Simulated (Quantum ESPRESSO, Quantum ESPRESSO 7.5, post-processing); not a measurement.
## 1T-CaI2, 1 layer: k-mesh convergence

Aim: how far one choice must go before the vacuum level and the energy of 1T-CaI2, 1 layer stand still, and what it costs.

Calculated with Quantum ESPRESSO 7.5; plane-wave DFT, PBE, GBRV ultrasoft pseudopotentials.

Most raw output is cut from this account.

## Step 1: The structure

The cell holds 3 atoms: 2 I and 1 Ca. Cell: a = 4.550 Å, b = 4.550 Å, c = 20.224 Å, α = 90.0°, β = 90.0°, γ = 120.0°. It derives from CaI2. Vacuum lies along c.

This sheet is a model structure: its symmetry is held, and its stability is not tested here.

## Step 2: Self-consistent run: 16×16×1 points

The first run is the reference of the series.

Contents of c0.in:

```
&control
  prefix = 'c0'
  outdir = './out'
  pseudo_dir = './pseudo'
  calculation = 'scf'
  tprnfor = .true.
/
&system
  ibrav = 0
  nat = 3
  ntyp = 2
  ecutwfc = 40
  ecutrho = 200
  occupations = 'smearing'
  smearing = 'fd'
  degauss = 0.004
  assume_isolated = 'esm'
  esm_bc = 'bc1'
/
&electrons
  conv_thr = 1e-07
  mixing_beta = 0.4
  electron_maxstep = 120
  mixing_mode = 'local-TF'
/
ATOMIC_SPECIES
  I   126.9045  i_pbe_v1.uspp.F.UPF
  Ca  40.0780  ca_pbe_v1.uspp.F.UPF
CELL_PARAMETERS angstrom
  4.55000000000000 0.00000000000000 0.00000000000000
  -2.27500000000000 3.94041558721920 0.00000000000000
  0.00000000000000 0.00000000000000 20.22359468089068
ATOMIC_POSITIONS crystal
  I   0.666666666667 0.333333333333 -0.079698855019
  Ca  0.000000000000 0.000000000000 0.000000000000
  I   0.333333333333 0.666666666667 0.079698855019
K_POINTS automatic
  16 16 1 0 0 0
```

Launch:

```sh
OMP_NUM_THREADS=1 mpirun -n 4 pw.x -nk 4 -in c0.in > c0.out
```

Run time: 1.8 min. Hardware: 4 MPI ranks of AMD EPYC 7R43, shared host; peak memory 0.87 GiB.

Numbers from this step:

- free energy: -2810.7240 eV
- Fermi energy: -4.187 eV
- valence top, on the run's zero: -6.743 eV
- conduction bottom, on the run's zero: -2.668 eV
- gap by band count: 4.075 eV
- vacuum line at the lower end of the cell, over the valence top: 6.743 eV
- vacuum line at the upper end of the cell, over the valence top: 6.743 eV

Electrostatic potential energy of an electron; zero at the highest filled level of the SCF mesh. Table of potential energy, planar mean by z:

| z (Å) | potential energy, planar mean (eV) |
| --- | --- |
| -10.0 | 6.74 |
| -9.5 | 6.74 |
| -9.0 | 6.74 |
| -8.5 | 6.74 |
| -8.0 | 6.74 |
| -7.5 | 6.74 |
| -7.0 | 6.74 |
| -6.5 | 6.74 |
| -6.0 | 6.74 |
| -5.5 | 6.74 |
| -5.0 | 6.74 |
| -4.5 | 6.73 |
| -4.0 | 6.70 |
| -3.5 | 6.57 |
| -3.0 | 5.98 |
| -2.5 | 3.28 |
| -2.0 | -4.37 |
| -1.5 | -7.87 |
| -1.0 | -3.37 |
| -0.5 | -2.23 |
| 0.0 | -5.50 |
| 0.5 | -2.23 |
| 1.0 | -3.37 |
| 1.5 | -7.87 |
| 2.0 | -4.37 |
| 2.5 | 3.28 |
| 3.0 | 5.98 |
| 3.5 | 6.57 |
| 4.0 | 6.70 |
| 4.5 | 6.73 |
| 5.0 | 6.74 |
| 5.5 | 6.74 |
| 6.0 | 6.74 |
| 6.5 | 6.74 |
| 7.0 | 6.74 |
| 7.5 | 6.74 |
| 8.0 | 6.74 |
| 8.5 | 6.74 |
| 9.0 | 6.74 |
| 9.5 | 6.74 |
| 10.0 | 6.74 |

The program's own clock; routines nest. Time by routine:

| routine | wall time (s) | calls |
| --- | --- | --- |
| PWSCF | 107 | 1 |
| electrons | 101.6 | 1 |
| c_bands | 65.73 | 26 |
| cegterg | 53.58 | 208 |
| h_psi | 41.61 | 1736 |
| vloc_psi | 35.42 | 1736 |
| fftw | 34.16 | 30032 |
| sum_band | 14.03 | 26 |
| mix_rho | 10.55 | 26 |
| newd | 8.17 | 26 |
| ffts | 5.5 | 2640 |
| init_run | 4.19 | 1 |
| calbec | 3.96 | 1976 |
| v_of_rho | 3.31 | 26 |

The vacuum levels are read from the outermost 0.7 Å of the cell on either side.

The run needed 25 iterations to bring the estimated error under 1e-07 Ry; the largest force on any atom, held or free, is 0.54 eV/Å.

Inside the slab this potential holds the local part of the pseudopotentials, which can be repulsive at the nuclei; only its value in the vacuum has a meaning of its own.

## Step 3: Self-consistent run: 12×12×1 points

c1.in, as its differences from the input of step 2:

```diff
@@ -1,3 +1,3 @@
 &control
-  prefix = 'c0'
+  prefix = 'c1'
   outdir = './out'
@@ -37,2 +37,2 @@
 K_POINTS automatic
-  16 16 1 0 0 0
+  12 12 1 0 0 0
```

Launch:

```sh
OMP_NUM_THREADS=1 mpirun -n 4 pw.x -nk 4 -in c1.in > c1.out
```

Elapsed: 55 s, on 4 MPI ranks; peak memory 0.84 GiB.

Read from the output:

* Fermi energy: -4.180 eV
* valence top, on the run's zero: -6.745 eV
* conduction bottom, on the run's zero: -2.666 eV
* gap by band count: 4.079 eV
* vacuum line at the lower end of the cell, over the valence top: 6.745 eV
* vacuum line at the upper end of the cell, over the valence top: 6.745 eV

The program's own clock; routines nest. Time by routine:

| routine | wall time (s) | calls |
| --- | --- | --- |
| PWSCF | 54.35 | 1 |
| electrons | 49.92 | 1 |
| c_bands | 25.22 | 22 |
| cegterg | 19.01 | 110 |
| h_psi | 15.14 | 742 |
| vloc_psi | 12.81 | 742 |
| fftw | 12.64 | 13394 |
| sum_band | 8.83 | 22 |
| mix_rho | 6.96 | 22 |
| newd | 6.65 | 22 |
| ffts | 3.73 | 2046 |
| init_run | 3.44 | 1 |
| v_of_rho | 2.42 | 22 |
| calbec | 1.54 | 872 |

Counted from each run's own zero (the valence top), the vacuum level differs from the first run's by +2 meV.

## Step 4: Ground state: 8×8×1 points

c2.in, as its differences from the input of step 3:

```diff
@@ -1,3 +1,3 @@
 &control
-  prefix = 'c1'
+  prefix = 'c2'
   outdir = './out'
@@ -37,2 +37,2 @@
 K_POINTS automatic
-  12 12 1 0 0 0
+  8 8 1 0 0 0
```

Launch:

```sh
OMP_NUM_THREADS=1 mpirun -n 4 pw.x -nk 4 -in c2.in > c2.out
```

The job ended after 49 s (4 MPI ranks; peak memory 0.81 GiB).

Read from the output:

- Fermi energy: -4.178 eV
- valence top, on the run's zero: -6.740 eV
- conduction bottom, on the run's zero: -2.665 eV
- gap by band count: 4.075 eV
- vacuum line at the lower end of the cell, over the valence top: 6.740 eV
- vacuum line at the upper end of the cell, over the valence top: 6.740 eV

The program's own clock; routines nest. Time by routine:

| routine | wall time (s) | calls |
| --- | --- | --- |
| PWSCF | 48.13 | 1 |
| electrons | 43.75 | 1 |
| c_bands | 16.97 | 25 |
| cegterg | 13.84 | 75 |
| h_psi | 11.22 | 517 |
| vloc_psi | 9.57 | 517 |
| fftw | 9.48 | 9140 |
| sum_band | 8.59 | 25 |
| mix_rho | 8.41 | 25 |
| newd | 7.3 | 25 |
| ffts | 4.3 | 2517 |
| init_run | 3.56 | 1 |
| v_of_rho | 2.62 | 25 |
| fft | 1.55 | 335 |

Counted from each run's own zero (the valence top), the vacuum level differs from the first run's by -3 meV.

## Step 5: Ground state: 6×6×1 points

c3.in, as its differences from the input of step 4:

```diff
@@ -1,3 +1,3 @@
 &control
-  prefix = 'c2'
+  prefix = 'c3'
   outdir = './out'
@@ -37,2 +37,2 @@
 K_POINTS automatic
-  8 8 1 0 0 0
+  6 6 1 0 0 0
```

Launch:

```sh
OMP_NUM_THREADS=1 mpirun -n 4 pw.x -nk 2 -in c3.in > c3.out
```

Wall time 32 s (4 MPI ranks); peak memory 0.69 GiB.

This step gave:

```
free energy                                                    : -2810.7238 eV
Fermi energy                                                   : -4.184 eV
valence top, on the run's zero                                 : -6.747 eV
conduction bottom, on the run's zero                           : -2.667 eV
gap by band count                                              : 4.080 eV
vacuum line at the lower end of the cell, over the valence top : 6.747 eV
vacuum line at the upper end of the cell, over the valence top : 6.747 eV
```

The program's own clock; routines nest. Time by routine:

| routine | wall time (s) | calls |
| --- | --- | --- |
| PWSCF | 31.44 | 1 |
| electrons | 29.15 | 1 |
| c_bands | 11.14 | 22 |
| cegterg | 9.86 | 88 |
| h_psi | 7.99 | 583 |
| fftw | 7.21 | 10978 |
| vloc_psi | 7.02 | 583 |
| sum_band | 6.99 | 22 |
| newd | 5.81 | 22 |
| mix_rho | 4.1 | 22 |
| ffts | 2.48 | 2132 |
| init_run | 1.65 | 1 |
| v_of_rho | 1.35 | 22 |
| fft | 0.74 | 296 |

Counted from each run's own zero (the valence top), the vacuum level differs from the first run's by +4 meV.

## Step 6: SCF with pw.x: 4×4×1 points

c4.in, as its differences from the input of step 5:

```diff
@@ -1,3 +1,3 @@
 &control
-  prefix = 'c3'
+  prefix = 'c4'
   outdir = './out'
@@ -37,2 +37,2 @@
 K_POINTS automatic
-  6 6 1 0 0 0
+  4 4 1 0 0 0
```

Launch:

```sh
OMP_NUM_THREADS=1 mpirun -n 4 pw.x -nk 1 -in c4.in > c4.out
```

The job ended after 27 s (4 MPI ranks; peak memory 0.63 GiB; 1.8 min of CPU time).

Numbers from this step:

| Property | Result |
| --- | --- |
| free energy | -2810.7201 eV |
| valence top, on the run's zero | -6.762 eV |
| conduction bottom, on the run's zero | -2.666 eV |
| gap by band count | 4.095 eV |
| vacuum line at the lower end of the cell, over the valence top | 6.762 eV |
| vacuum line at the upper end of the cell, over the valence top | 6.762 eV |

The program's own clock; routines nest. Time by routine:

| routine | wall time (s) | calls |
| --- | --- | --- |
| PWSCF | 26.19 | 1 |
| electrons | 23.41 | 1 |
| c_bands | 7.82 | 24 |
| cegterg | 7.41 | 96 |
| sum_band | 6.95 | 24 |
| newd | 6.22 | 24 |
| h_psi | 6.06 | 754 |
| fftw | 5.48 | 13828 |
| vloc_psi | 5.34 | 754 |
| mix_rho | 2.29 | 24 |
| init_run | 2.2 | 1 |
| ffts | 1.69 | 2220 |
| hinit0 | 0.77 | 1 |
| v_of_rho | 0.73 | 24 |

Counted from each run's own zero (the valence top), the vacuum level differs from the first run's by +19 meV.

## Step 7: SCF with pw.x: 3×3×1 points

c5.in, as its differences from the input of step 6:

```diff
@@ -1,3 +1,3 @@
 &control
-  prefix = 'c4'
+  prefix = 'c5'
   outdir = './out'
@@ -37,2 +37,2 @@
 K_POINTS automatic
-  4 4 1 0 0 0
+  3 3 1 0 0 0
```

Launch:

```sh
OMP_NUM_THREADS=1 mpirun -n 4 pw.x -nk 1 -in c5.in > c5.out
```

The job ended after 20 s (4 MPI ranks; peak memory 0.49 GiB).

Read from the output:

| Quantity | Value |
| --- | --- |
| free energy | -2810.6989 eV |
| Fermi energy | -4.384 eV |
| valence top, on the run's zero | -6.752 eV |
| conduction bottom, on the run's zero | -2.543 eV |
| gap by band count | 4.209 eV |
| vacuum line at the lower end of the cell, over the valence top | 6.752 eV |
| vacuum line at the upper end of the cell, over the valence top | 6.752 eV |

The program's own clock; routines nest. Time by routine:

| routine | wall time (s) | calls |
| --- | --- | --- |
| PWSCF | 19.02 | 1 |
| electrons | 16.89 | 1 |
| sum_band | 5.52 | 20 |
| newd | 4.83 | 20 |
| c_bands | 4.22 | 20 |
| cegterg | 3.98 | 60 |
| h_psi | 3.21 | 404 |
| fftw | 2.92 | 8104 |
| vloc_psi | 2.84 | 404 |
| mix_rho | 1.99 | 20 |
| init_run | 1.53 | 1 |
| ffts | 1.44 | 2008 |
| hinit0 | 0.71 | 1 |
| v_of_rho | 0.55 | 20 |

Counted from each run's own zero (the valence top), the vacuum level differs from the first run's by +9 meV.

## Step 8: The series side by side

All levels:

| level | vacuum level over the valence top (eV) | its change from the first (meV) | energy from the first (meV an atom) | SCF iterations | wall time (s) | peak memory (GiB) | CPU time (s) |
| --- | --- | --- | --- | --- | --- | --- | --- |
| 16×16×1 points | 6.743 | 0 | 0 | 25 | 108.2 | 0.87 | 429.8 |
| 12×12×1 points | 6.745 | 2.25 | 6.80e-4 | 21 | 55.42 | 0.84 | 219.6 |
| 8×8×1 points | 6.74 | -3.238 | 0.001315 | 24 | 49.32 | 0.81 | 194.8 |
| 6×6×1 points | 6.747 | 3.975 | 0.03909 | 21 | 32.43 | 0.69 | 127.9 |
| 4×4×1 points | 6.762 | 18.91 | 1.279 | 23 | 27.44 | 0.63 | 106.9 |
| 3×3×1 points | 6.752 | 8.842 | 8.369 | 19 | 19.94 | 0.49 | 78.25 |

## Step 9: Outcome

| Quantity | Value |
| --- | --- |
| vacuum level over the valence top, 16×16×1 points | 6.743 eV |
| cheapest step of the main series that, with all steps before it, keeps the vacuum level within 20 meV of the first | 3×3×1 points: +9 meV, 78 s of CPU time against 7.2 min |
| setting with the largest shift of the level | 4×4×1 points: +19 meV |

The cheapest step of the main series that, with all steps before it, keeps the vacuum level within 20 meV of the first is 3×3×1 points: +9 meV, 78 s of CPU time against 7.2 min. Over the series the energy moves by up to 8.37 meV an atom and the vacuum level by up to 19 meV. The error doesn't fall steadily with the mesh. The zero is the highest filled level on the mesh, so the level hangs on whether a mesh holds the k-point of the valence top. The times come from a shared host and are rough. Peak memory is sampled during the run and can miss the peak. The geometry is as built, not relaxed.

[Logs are printed without paths, hosts, clocks, repeated set-up lines and the standing remarks that a program may print on its own settings, such as how far it seeks lower states.]

[Hosts, paths, dates, database ids (printed as entryN), source tags and the programs' standing remarks are cut or masked in the printed files.]

[Maps of the electrostatic potential energy from the unnamed code leave out the sawtooth potential of an applied field or a dipole correction, so their vacuum need not be flat; planar profiles and work functions include it.]
